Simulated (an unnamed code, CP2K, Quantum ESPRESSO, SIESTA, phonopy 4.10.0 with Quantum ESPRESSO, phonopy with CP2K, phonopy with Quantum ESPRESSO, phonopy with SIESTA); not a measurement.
**Cs3SI (Pm-3m): zone-centre modes from displaced atoms**

Wanted: relaxed cell and Γ modes of Cs3SI (Pm-3m), from more than one program.

Method: DFT LDA, scalar-relativistic, plane waves, JTH PAW pseudopotentials (first level), in Quantum ESPRESSO 7.5.

The structure was built from a prototype and need not be the compound's stable phase.

## 1. The structure

It takes space group Pm-3m (No. 221, cubic). The conventional cell has a = 6.669 Å, b = 6.669 Å, c = 6.669 Å, α = 90.00°, β = 90.00°, γ = 90.00°. Nearest to I lie 12 Cs at 4.72 Å. S has 6 Cs at 3.33 Å nearest. Cs has 2 S at 3.33 Å and 8 Cs at 4.72 Å and 4 I at 4.72 Å nearest. Farther neighbours and most contacts between anions are not listed.

## 2. A first look

A cheap run with smearing and empty bands tells whether the crystal has a gap, which sets the smearing width and the k meshes later on.

This step: DFT LDA, scalar-relativistic, plane waves, PAW; PAW set soft_1 (unnamed code).

Contents of input.yaml:

```yaml
crystal:
  lattice:
    - [6.669, 0.0, 0.0]
    - [0.0, 6.669, 0.0]
    - [0.0, 0.0, 6.669]
  atoms:
    - { symbol: I, position: [0.0, 0.0, 0.0] }
    - { symbol: S, position: [0.5, 0.5, 0.5] }
    - { symbol: Cs, position: [0.5, 0.5, 0.0] }
    - { symbol: Cs, position: [0.5, 0.0, 0.5] }
    - { symbol: Cs, position: [0.0, 0.5, 0.5] }
kpoints:
  mp_grid: { grid: [4, 4, 4] }
hamiltonian:
  xc: lda
  pseudopotentials: { kind: paw, paw: { folder: soft_1 }, xc_functional: pbe }
scf:
  occupations: { method: gaussian, width: 0.1 }
output:
  forces: true
  stress: true
  eigenvalues: true
```

The run is started by

```console
$ dft run input.yaml --threads 4 --pin off --max-ram 9216MiB --backend cpu --events-out ev --progress --plain --runs-dir out
```

Numbers of over 12 decimals in the logs are rounded to 6 here.

The program printed:

```text
Engine: dft, aarch64-unknown-linux-gnu
Pseudopotentials: kind: paw
Pseudopotential: I, paw, valence charge 17, recommended cutoff 420 eV (normal), soft_1/I.paw
Pseudopotential: S, paw, valence charge 6, recommended cutoff 420 eV (normal), soft_1/S.paw
Pseudopotential: Cs, paw, valence charge 9, recommended cutoff 420 eV (normal), soft_1/Cs.paw
Functional definition: SPW92
  exchange = slater_x
  correlation = pw_c
Crystal: 5 atoms, lattice volume = 296.608 Å³
Basis set: ecut = 420 eV, 5743 PW (Γ)
Bands: 30, of which v1, the nominal top of the filled ones, is band 25 counted from 1 (24 counted from 0)
Symmetry: 48 space group operations
Space group: Pm-3m (ITA 221), of the structure as read, at distance tolerance 6.7e-5 Å
k-points: 10 of 64
Non-local potential: I, projectors of the file, l = 0: 2, l = 1: 2, l = 2: 2, l = 3: 1
Non-local potential: S, projectors of the file, l = 0: 2, l = 1: 2, l = 2: 1
[...]
Σ components = -24745.972150   (vs F -24745.972150, Δ=0.00e0)
--- Forces (eV/Å), atoms counted from 1 ---
  atom   1  I     -0.00000000    -0.00000000    -0.00000000
  atom   2  S      0.00000000    -0.00000000    -0.00000000
  atom   3  Cs     0.00000000    -0.00000000     0.00000000
  atom   4  Cs    -0.00000000    -0.00000000     0.00000000
  atom   5  Cs     0.00000000     0.00000000     0.00000000
  max |Σ_I F_I| component: 2.73e-29 eV/Å
--- Stress (GPa, compression-positive) ---
       -1.087297       0.000000       0.000000
        0.000000      -1.087297       0.000000
        0.000000       0.000000      -1.087297
  P = ⅓ Tr σ = -1.0873 GPa (-10.873 kbar)
--- Band table (eV; the first three rows and the last of 10) ---
  k-point 0: bands = [... 21 lower, 0.7922, 3.0042, 3.0042, 3.0042, 3.8260, 5.1318, 5.1318, 5.7436]
  k-point 1: bands = [... 21 lower, 0.7712, 2.4939, 2.9540, 2.9540, 4.3003, 5.3714, 5.4502, 5.8886]
  k-point 2: bands = [... 21 lower, 0.7506, 2.0736, 2.9087, 2.9087, 4.9994, 5.4330, 5.9647, 6.1228]
  k-point 9: bands = [... 21 lower, 0.7373, 1.8729, 1.8729, 1.8729, 5.5782, 5.8537, 5.8537, 5.8537]
[key lines of the parts left out:]
SCF converged after 9 iterations
Free energy (F): -24745.972150 eV
Fermi energy:    3.421841 eV
```

It took 2.1 s on 4 threads of Arm Neoverse V1, shared host; peak memory 0.59 GiB; 7.5 s of CPU time.

Worked out from the results:

```
pressure          : -1.087 GPa
gap on the k-mesh : 0.8218 eV
volume per atom   : 59.32 Å³
```

A gap of 0.82 eV opens on this mesh, so the crystal is taken as an insulator; the start stands at -1.1 GPa.

## 3. The level's own cell, Quantum ESPRESSO LDA

A level has its own equilibrium cell, which is sought here; levels that aren't relaxed below take the first one's cell. Plane waves with JTH PAW potentials: the basis doesn't move with the atoms and converges with the cutoff.

This step: DFT LDA, scalar-relativistic, plane waves, JTH PAW pseudopotentials (Quantum ESPRESSO 7.5).

Contents of relax.py:

```python
import os
import numpy as np
from ase.io import read, write
from ase.calculators.espresso import Espresso, EspressoProfile
from ase.constraints import FixSymmetry
from ase.optimize import BFGS
from ase.filters import FrechetCellFilter

def calculator(label):
    return Espresso(profile=EspressoProfile(command='mpirun -n 4 pw.x -nk 4', pseudo_dir=os.path.abspath('pseudo')), directory=label,
                    pseudopotentials={'I': 'I.upf', 'S': 'S.upf', 'Cs': 'Cs.upf'}, kpts=(4, 4, 4),
                    input_data=dict(ecutwfc=54.0, ecutrho=270.0, occupations='smearing', smearing='gaussian', degauss=0.002, conv_thr=1e-10,
                                    mixing_beta=0.7, electron_maxstep=200, tprnfor=True, tstress=True, disk_io='none'))

atoms = read('POSCAR')
atoms.set_constraint(FixSymmetry(atoms, symprec=1e-3))
atoms.calc = calculator('relax')
opt = BFGS(FrechetCellFilter(atoms), trajectory='relax.traj')
if not opt.run(fmax=0.002, steps=80):
    raise RuntimeError('relaxation not converged')
print('cell', atoms.cell.cellpar().round(4), 'volume per atom', round(atoms.get_volume() / len(atoms), 4))
```

Contents of POSCAR:

```
I  S  Cs
 1.0000000000000000
     6.6689999999999996    0.0000000000000000    0.0000000000000000
     0.0000000000000000    6.6689999999999996    0.0000000000000000
     0.0000000000000000    0.0000000000000000    6.6689999999999996
 I   S   Cs 
   1   1   3
Direct
  0.0000000000000000  0.0000000000000000  0.0000000000000000
  0.5000000000000000  0.5000000000000000  0.5000000000000000
  0.5000000000000000  0.5000000000000000  0.0000000000000000
  0.5000000000000000  0.0000000000000000  0.5000000000000000
  0.0000000000000000  0.5000000000000000  0.5000000000000000
```

The run is started by

```console
$ python relax.py
```

The program printed:

```text
[clock times left out]
Step          Energy          fmax
BFGS:    0   -22338.426502        0.409207
BFGS:    1   -22338.432965        0.398873
BFGS:    2   -22338.531230        0.026909
BFGS:    3   -22338.532851        0.004462
BFGS:    4   -22338.532786        0.000097
cell [ 6.4139  6.4139  6.4139 90.     90.     90.    ] volume per atom 52.7714
```

Hardware: 4 MPI ranks.

Step by step:

| step | energy less that of the first step (eV) | volume (Å³) |
| --- | --- | --- |
| 1 | 0.0000 | 296.61 |
| 2 | -0.0065 | 295.57 |
| 3 | -0.1047 | 262.15 |
| 4 | -0.1063 | 264.14 |
| 5 | -0.1063 | 263.86 |

| conventional cell, symmetrised | before | after | change |
| --- | --- | --- | --- |
| a (Å) | 6.669 | 6.414 | -3.8 % |
| b (Å) | 6.669 | 6.414 | -3.8 % |
| c (Å) | 6.669 | 6.414 | -3.8 % |
| volume (Å³/atom) | 59.32 | 52.77 | -11.0 % |

Final coordinates:

```xyz
5
Lattice="6.4139 0.0000 0.0000 0.0000 6.4139 0.0000 0.0000 0.0000 6.4139" Properties=species:S:1:pos:R:3 pbc="T T T"
I     0.0000    0.0000    0.0000
S     3.2070    3.2070    3.2070
Cs    3.2070    3.2070    0.0000
Cs    3.2070    0.0000    3.2070
Cs    0.0000    3.2070    3.2070
```

Numbers from this step:

- volume per atom: 52.77 Å³

The cutoff is raised for this step, since the stress converges more slowly than the forces and a low one would shrink the cell.

## 4. Displaced cells, Quantum ESPRESSO LDA (own cell)

At the zone centre all cells move alike, so single atoms of the unit cell are moved, by 0.01 Å along the few directions that symmetry leaves unlike.

Contents of forces.py:

```python
import os
import numpy as np
from ase.io import read, write
from ase.calculators.espresso import Espresso, EspressoProfile
from glob import glob

def calculator(label):
    return Espresso(profile=EspressoProfile(command='mpirun -n 4 pw.x -nk 4', pseudo_dir=os.path.abspath('pseudo')), directory=label,
                    pseudopotentials={'I': 'I.upf', 'S': 'S.upf', 'Cs': 'Cs.upf'}, kpts=(4, 4, 4),
                    input_data=dict(ecutwfc=40.0, ecutrho=200.0, occupations='smearing', smearing='gaussian', degauss=0.002, conv_thr=1e-10,
                                    mixing_beta=0.7, electron_maxstep=200, tprnfor=True, tstress=False, disk_io='none'))

forces = []
for name in sorted(glob('POSCAR-*')):
    atoms = read(name, format='vasp')
    atoms.calc = calculator(name.replace('POSCAR', 'disp'))
    forces.append(atoms.get_forces())
    print(name, 'energy', round(atoms.get_potential_energy(), 6), 'eV  largest force', round(float(abs(forces[-1]).max()), 5), 'eV/A', flush=True)
np.save('forces.npy', np.array(forces))
```

Contents of POSCAR:

```
I  S  Cs
 1.0000000000000000
     6.4139106000000004    0.0000000000000000    0.0000000000000000
     0.0000000000000000    6.4139106000000004    0.0000000000000000
     0.0000000000000000    0.0000000000000000    6.4139106000000004
 I   S   Cs 
   1   1   3
Direct
  0.0000000000000000  0.0000000000000000  0.0000000000000000
  0.5000000000000000  0.5000000000000000  0.5000000000000000
  0.5000000000000000  0.5000000000000000  0.0000000000000000
  0.5000000000000000  0.0000000000000000  0.5000000000000000
  0.0000000000000000  0.5000000000000000  0.5000000000000000
```

Contents of displace.py:

```python
import phonopy
from phonopy.interface.calculator import read_crystal_structure, write_supercells_with_displacements

cell, info = read_crystal_structure('POSCAR', interface_mode='vasp')
ph = phonopy.Phonopy(cell, supercell_matrix=[1, 1, 1], primitive_matrix='P')
ph.generate_displacements(distance=0.01)
write_supercells_with_displacements('vasp', ph.supercell, ph.supercells_with_displacements)
ph.save('phonopy_disp.yaml')
print(len(ph.supercells_with_displacements), 'displaced supercells of', len(ph.supercell), 'atoms')
```

The run is started by

```console
$ python displace.py
$ python forces.py
```

The program printed:

```text
POSCAR-001 energy -22338.38322 eV  largest force 0.00228 eV/A
POSCAR-002 energy -22338.383094 eV  largest force 0.0294 eV/A
POSCAR-003 energy -22338.383126 eV  largest force 0.02714 eV/A
```

The largest force components lie between 0.0023 and 0.029 eV/Å; forces this small want a tight SCF. The forces are taken at 40 Ry, well under the cutoff of the relaxation, so they carry a larger basis error.

## 5. From forces to phonons, Quantum ESPRESSO LDA (own cell)

Forces over shifts give the constants, symmetry fills in the rest, and the drift of the forces is removed so that the acoustic modes vanish at Γ.

Contents of phonons.py:

```python
import numpy as np
import phonopy

ph = phonopy.load('phonopy_disp.yaml', produce_fc=False, is_nac=False)
f = np.load('forces.npy')
ph.forces = f - f.mean(axis=1, keepdims=True)
ph.produce_force_constants()
ph.symmetrize_force_constants()
ph.run_qpoints([[0, 0, 0]])
print('THz', np.round(ph.qpoints.frequencies[0], 3))
ph.set_irreps([0, 0, 0], degeneracy_tolerance=0.05)
ph.show_irreps()
```

The run is started by

```console
$ python phonons.py
```

The program printed:

```text
THz [-1.112 -1.112 -1.112 -0.893 -0.893 -0.893 -0.    -0.    -0.     0.856
  0.856  0.856  5.016  5.016  5.016]

-------------------------------
  Irreducible representations
-------------------------------
q-point: [0. 0. 0.]
Point group: m-3m
Point group at q-point: m-3m

Original rotation matrices:

     1         2         3         4         5         6
 --------  --------  --------  --------  --------  --------
  1  0  0  -1  0  0   0 -1  0   0  1  0  -1  0  0   1  0  0
  0  1  0   0 -1  0   1  0  0  -1  0  0   0 -1  0   0  1  0
  0  0  1   0  0 -1   0  0  1   0  0 -1   0  0  1   0  0 -1

     7         8         9        10        11        12
 --------  --------  --------  --------  --------  --------
  0  1  0   0 -1  0   1  0  0  -1  0  0   0 -1  0   0  1  0
 -1  0  0   1  0  0   0 -1  0   0  1  0  -1  0  0   1  0  0
  0  0  1   0  0 -1   0  0 -1   0  0  1   0  0 -1   0  0  1

    13        14        15        16        17        18
 --------  --------  --------  --------  --------  --------
 -1  0  0   1  0  0   0  1  0   0 -1  0   0  0  1   0  0 -1
  0  1  0   0 -1  0   1  0  0  -1  0  0   1  0  0  -1  0  0
  0  0 -1   0  0  1   0  0 -1   0  0  1   0  1  0   0 -1  0

    19        20        21        22        23        24
 --------  --------  --------  --------  --------  --------
  0  0  1   0  0 -1   0  0  1   0  0 -1   0  0  1   0  0 -1
  0 -1  0   0  1  0  -1  0  0   1  0  0   0  1  0   0 -1  0
  1  0  0  -1  0  0   0 -1  0   0  1  0  -1  0  0   1  0  0

    25        26        27        28        29        30
 --------  --------  --------  --------  --------  --------
  0  0 -1   0  0  1   0  0 -1   0  0  1   0  0 -1   0  0  1
  1  0  0  -1  0  0   0 -1  0   0  1  0  -1  0  0   1  0  0
  0 -1  0   0  1  0  -1  0  0   1  0  0   0  1  0   0 -1  0

    31        32        33        34        35        36
 --------  --------  --------  --------  --------  --------
  0  0 -1   0  0  1   0  1  0   0 -1  0   1  0  0  -1  0  0
[...]
37        38        39        40        41        42
 --------  --------  --------  --------  --------  --------
[...]
43        44        45        46        47        48
 --------  --------  --------  --------  --------  --------
[...]
Transformation matrix:

 1.000  0.000  0.000
 0.000  1.000  0.000
 0.000  0.000  1.000

Rotation matrices after transformation matrix:

     E         i        C4        S4       C4^2       sgh
 --------  --------  --------  --------  --------  --------
[...]
C4        S4       C4^2       sgh       C2        sgd
 --------  --------  --------  --------  --------  --------
[...]
C4^2       sgh       C2        sgd       C3        S6
 --------  --------  --------  --------  --------  --------
[...]
C2        sgd       C3        S6        C4        S4
 --------  --------  --------  --------  --------  --------
[...]
C3        S6        C2        sgd       C3        S6
 --------  --------  --------  --------  --------  --------
[...]
C4        S4        C3        S6        C4        S4
 --------  --------  --------  --------  --------  --------
[...]
0  1  0   0 -1  0   0  0  1   0  0 -1   0  0  1   0  0 -1
  1  0  0  -1  0  0   1  0  0  -1  0  0   0 -1  0   0  1  0

    C3        S6        C2        sgd       C3        S6
 --------  --------  --------  --------  --------  --------
  0 -1  0   0  1  0  -1  0  0   1  0  0   0 -1  0   0  1  0
  0  0  1   0  0 -1   0  0  1   0  0 -1   0  0 -1   0  0  1
 -1  0  0   1  0  0   0  1  0   0 -1  0   1  0  0  -1  0  0

    C2        sgd       C3        S6        C4        S4
 --------  --------  --------  --------  --------  --------
 -1  0  0   1  0  0   0  1  0   0 -1  0   1  0  0  -1  0  0
  0  0 -1   0  0  1   0  0 -1   0  0  1   0  0 -1   0  0  1
  0 -1  0   0  1  0  -1  0  0   1  0  0   0  1  0   0 -1  0

Character table:

  1 (  -1.112): T1u
    ( 3,   0.0) ( 3, 180.0) ( 1,   0.0) ( 1, 180.0) ( 1, 180.0) ( 1,   0.0)
    ( 1,   0.0) ( 1, 180.0) ( 1, 180.0) ( 1,   0.0) ( 1, 180.0) ( 1,   0.0)
    ( 1, 180.0) ( 1,   0.0) ( 1, 180.0) ( 1,   0.0) ( 0,   0.0) ( 0,   0.0)
    ( 1, 180.0) ( 1,   0.0) ( 0,   0.0) ( 0,   0.0) ( 1,   0.0) ( 1, 180.0)
    ( 0,   0.0) ( 0,   0.0) ( 1, 180.0) ( 1,   0.0) ( 0,   0.0) ( 0,   0.0)
    ( 1,   0.0) ( 1, 180.0) ( 0,   0.0) ( 0,   0.0) ( 1,   0.0) ( 1, 180.0)
    ( 0,   0.0) ( 0,   0.0) ( 1, 180.0) ( 1,   0.0) ( 0,   0.0) ( 0,   0.0)
    ( 1, 180.0) ( 1,   0.0) ( 0,   0.0) ( 0,   0.0) ( 1,   0.0) ( 1, 180.0)

  4 (  -0.893): T2u
    ( 3,   0.0) ( 3, 180.0) ( 1, 180.0) ( 1,   0.0) ( 1, 180.0) ( 1,   0.0)
    ( 1, 180.0) ( 1,   0.0) ( 1, 180.0) ( 1,   0.0) ( 1,   0.0) ( 1, 180.0)
    ( 1, 180.0) ( 1,   0.0) ( 1,   0.0) ( 1, 180.0) ( 0,   0.0) ( 0,   0.0)
    ( 1,   0.0) ( 1, 180.0) ( 0,   0.0) ( 0,   0.0) ( 1, 180.0) ( 1,   0.0)
    ( 0,   0.0) ( 0,   0.0) ( 1,   0.0) ( 1, 180.0) ( 0,   0.0) ( 0,   0.0)
    ( 1, 180.0) ( 1,   0.0) ( 0,   0.0) ( 0,   0.0) ( 1, 180.0) ( 1,   0.0)
    ( 0,   0.0) ( 0,   0.0) ( 1,   0.0) ( 1, 180.0) ( 0,   0.0) ( 0,   0.0)
    ( 1,   0.0) ( 1, 180.0) ( 0,   0.0) ( 0,   0.0) ( 1, 180.0) ( 1,   0.0)

  7 (  -0.000): T1u
[...]
10 (   0.856): T1u
[...]
13 (   5.016): T1u
    ( 3,   0.0) ( 3, 180.0) ( 1,   0.0) ( 1, 180.0) ( 1, 180.0) ( 1,   0.0)
    ( 1,   0.0) ( 1, 180.0) ( 1, 180.0) ( 1,   0.0) ( 1, 180.0) ( 1,   0.0)
    ( 1, 180.0) ( 1,   0.0) ( 1, 180.0) ( 1,   0.0) ( 0,   0.0) ( 0,   0.0)
    ( 1, 180.0) ( 1,   0.0) ( 0,   0.0) ( 0,   0.0) ( 1,   0.0) ( 1, 180.0)
    ( 0,   0.0) ( 0,   0.0) ( 1, 180.0) ( 1,   0.0) ( 0,   0.0) ( 0,   0.0)
    ( 1,   0.0) ( 1, 180.0) ( 0,   0.0) ( 0,   0.0) ( 1,   0.0) ( 1, 180.0)
    ( 0,   0.0) ( 0,   0.0) ( 1, 180.0) ( 1,   0.0) ( 0,   0.0) ( 0,   0.0)
    ( 1, 180.0) ( 1,   0.0) ( 0,   0.0) ( 0,   0.0) ( 1,   0.0) ( 1, 180.0)
```

Worked out from the results:

| Property | Result |
| --- | --- |
| highest optical zone-centre mode (no LO-TO term) | 167.3 cm⁻¹ |
| lowest optical zone-centre mode | -37.08 cm⁻¹ |

No LO-TO term; unit eigenvectors of the mass-weighted matrix. Modes at Γ, with each element's share of the kinetic energy (negative means imaginary):

| mode | frequency (cm⁻¹) | symmetry | I % | S % | Cs % |
| --- | --- | --- | --- | --- | --- |
| 1 | -37.1 | T1u | 40 | 5 | 54 |
| 2 | -37.1 | T1u | 40 | 5 | 54 |
| 3 | -37.1 | T1u | 40 | 5 | 54 |
| 4 | -29.8 | T2u | 0 | 0 | 100 |
| 5 | -29.8 | T2u | 0 | 0 | 100 |
| 6 | -29.8 | T2u | 0 | 0 | 100 |
| 7 | 0.0 | T1u | 23 | 6 | 71 |
| 8 | 0.0 | T1u | 23 | 6 | 72 |
| 9 | 0.0 | T1u | 23 | 6 | 71 |
| 10 | 28.6 | T1u | 37 | 17 | 46 |
| 11 | 28.6 | T1u | 37 | 17 | 46 |
| 12 | 28.6 | T1u | 37 | 17 | 46 |
| 13 | 167.3 | T1u | 0 | 72 | 28 |
| 14 | 167.3 | T1u | 0 | 72 | 28 |
| 15 | 167.3 | T1u | 0 | 72 | 28 |

Displacements in mode 2 (-37.1 cm⁻¹), the largest set to 1:
```
I1   0.08  1.00  0.89
S2   0.06  0.71  0.63
Cs3 -0.06 -0.75  0.34
Cs4 -0.06  0.38 -0.67
Cs5  0.03 -0.75 -0.67
```

Displacements in mode 11 (28.6 cm⁻¹), the largest set to 1:
```
I1  -0.13  0.16 -0.74
S2   0.17 -0.22  1.00
Cs3 -0.03  0.03  0.78
Cs4 -0.03 -0.17 -0.16
Cs5  0.13  0.03 -0.16
```

The lowest optical mode at Γ is imaginary, 37i cm⁻¹.

## 6. Displaced cells, SIESTA LDA DZP

Strictly confined atomic orbitals (DZP) keep the basis small; forces then carry an error of the basis and a ripple from the real-space grid.

This step: DFT LDA, numerical atomic orbitals (DZP), PseudoDojo norm-conserving pseudopotentials converted to PSML (SIESTA 5.4.2).

Contents of forces.py:

```python
import os
import numpy as np
from ase.io import read, write
from ase.units import Rydberg
from ase.calculators.siesta import Siesta
from ase.calculators.siesta.parameters import Species
from glob import glob

def calculator(label):
    return Siesta(label='siesta', directory=label, command='mpirun -n 4 siesta < PREFIX.fdf > PREFIX.out', xc='PW92', basis_set='DZP',
                  energy_shift=0.002 * Rydberg, mesh_cutoff=800 * Rydberg, spin='non-polarized', pseudo_path=os.path.abspath('pseudo'), symlink_pseudos=True,
                  species=[Species(symbol=e, basis_set='DZP', pseudopotential=e + '.psml') for e in ['I', 'S', 'Cs']],
                  fdf_arguments={'kgrid.MonkhorstPack': ['4 0 0 0.0', '0 4 0 0.0', '0 0 4 0.0'], 'SCF.DM.Tolerance': 1e-6, 'MaxSCFIterations': 200, 'SCF.MustConverge': True,
                                 'ElectronicTemperature': '0.01 eV', 'SCF.Mixer.Weight': 0.2, 'SCF.Mixer.History': 8, 'Diag.ParallelOverK': True,
                                 'Grid.CellSampling': ['0.5 0.5 0.0', '0.5 0.0 0.5', '0.0 0.5 0.5']})

forces = []
for name in sorted(glob('POSCAR-*')):
    atoms = read(name, format='vasp')
    atoms.calc = calculator(name.replace('POSCAR', 'disp'))
    forces.append(atoms.get_forces())
    print(name, 'energy', round(atoms.get_potential_energy(), 6), 'eV  largest force', round(float(abs(forces[-1]).max()), 5), 'eV/A', flush=True)
np.save('forces.npy', np.array(forces))
```

POSCAR is that of step 4.

displace.py is that of step 4.

The run is started by

```console
$ python displace.py
$ python forces.py
```

The program printed:

```text
POSCAR-001 energy -2572.284616 eV  largest force 0.00237 eV/A
POSCAR-002 energy -2572.284375 eV  largest force 0.04989 eV/A
POSCAR-003 energy -2572.284463 eV  largest force 0.04421 eV/A
```

Numbers from this step:

```yaml
net_force_left_over_by_displaced_cell: 0, 1.00e-4, 7.00e-5 eV/Å
```

The largest force components lie between 0.0024 and 0.050 eV/Å; forces this small want a tight SCF.

(Part 1 of 2 ends here.)

[Host names and launcher messages were left out of these logs when they were recorded.]

[Logs are printed without paths, hosts, clocks, repeated set-up lines and the standing remarks that a program may print on its own settings, such as how far it seeks lower states.]

[Hosts, paths, dates, database ids (printed as entryN), source tags and the programs' standing remarks are cut or masked in the printed files.]
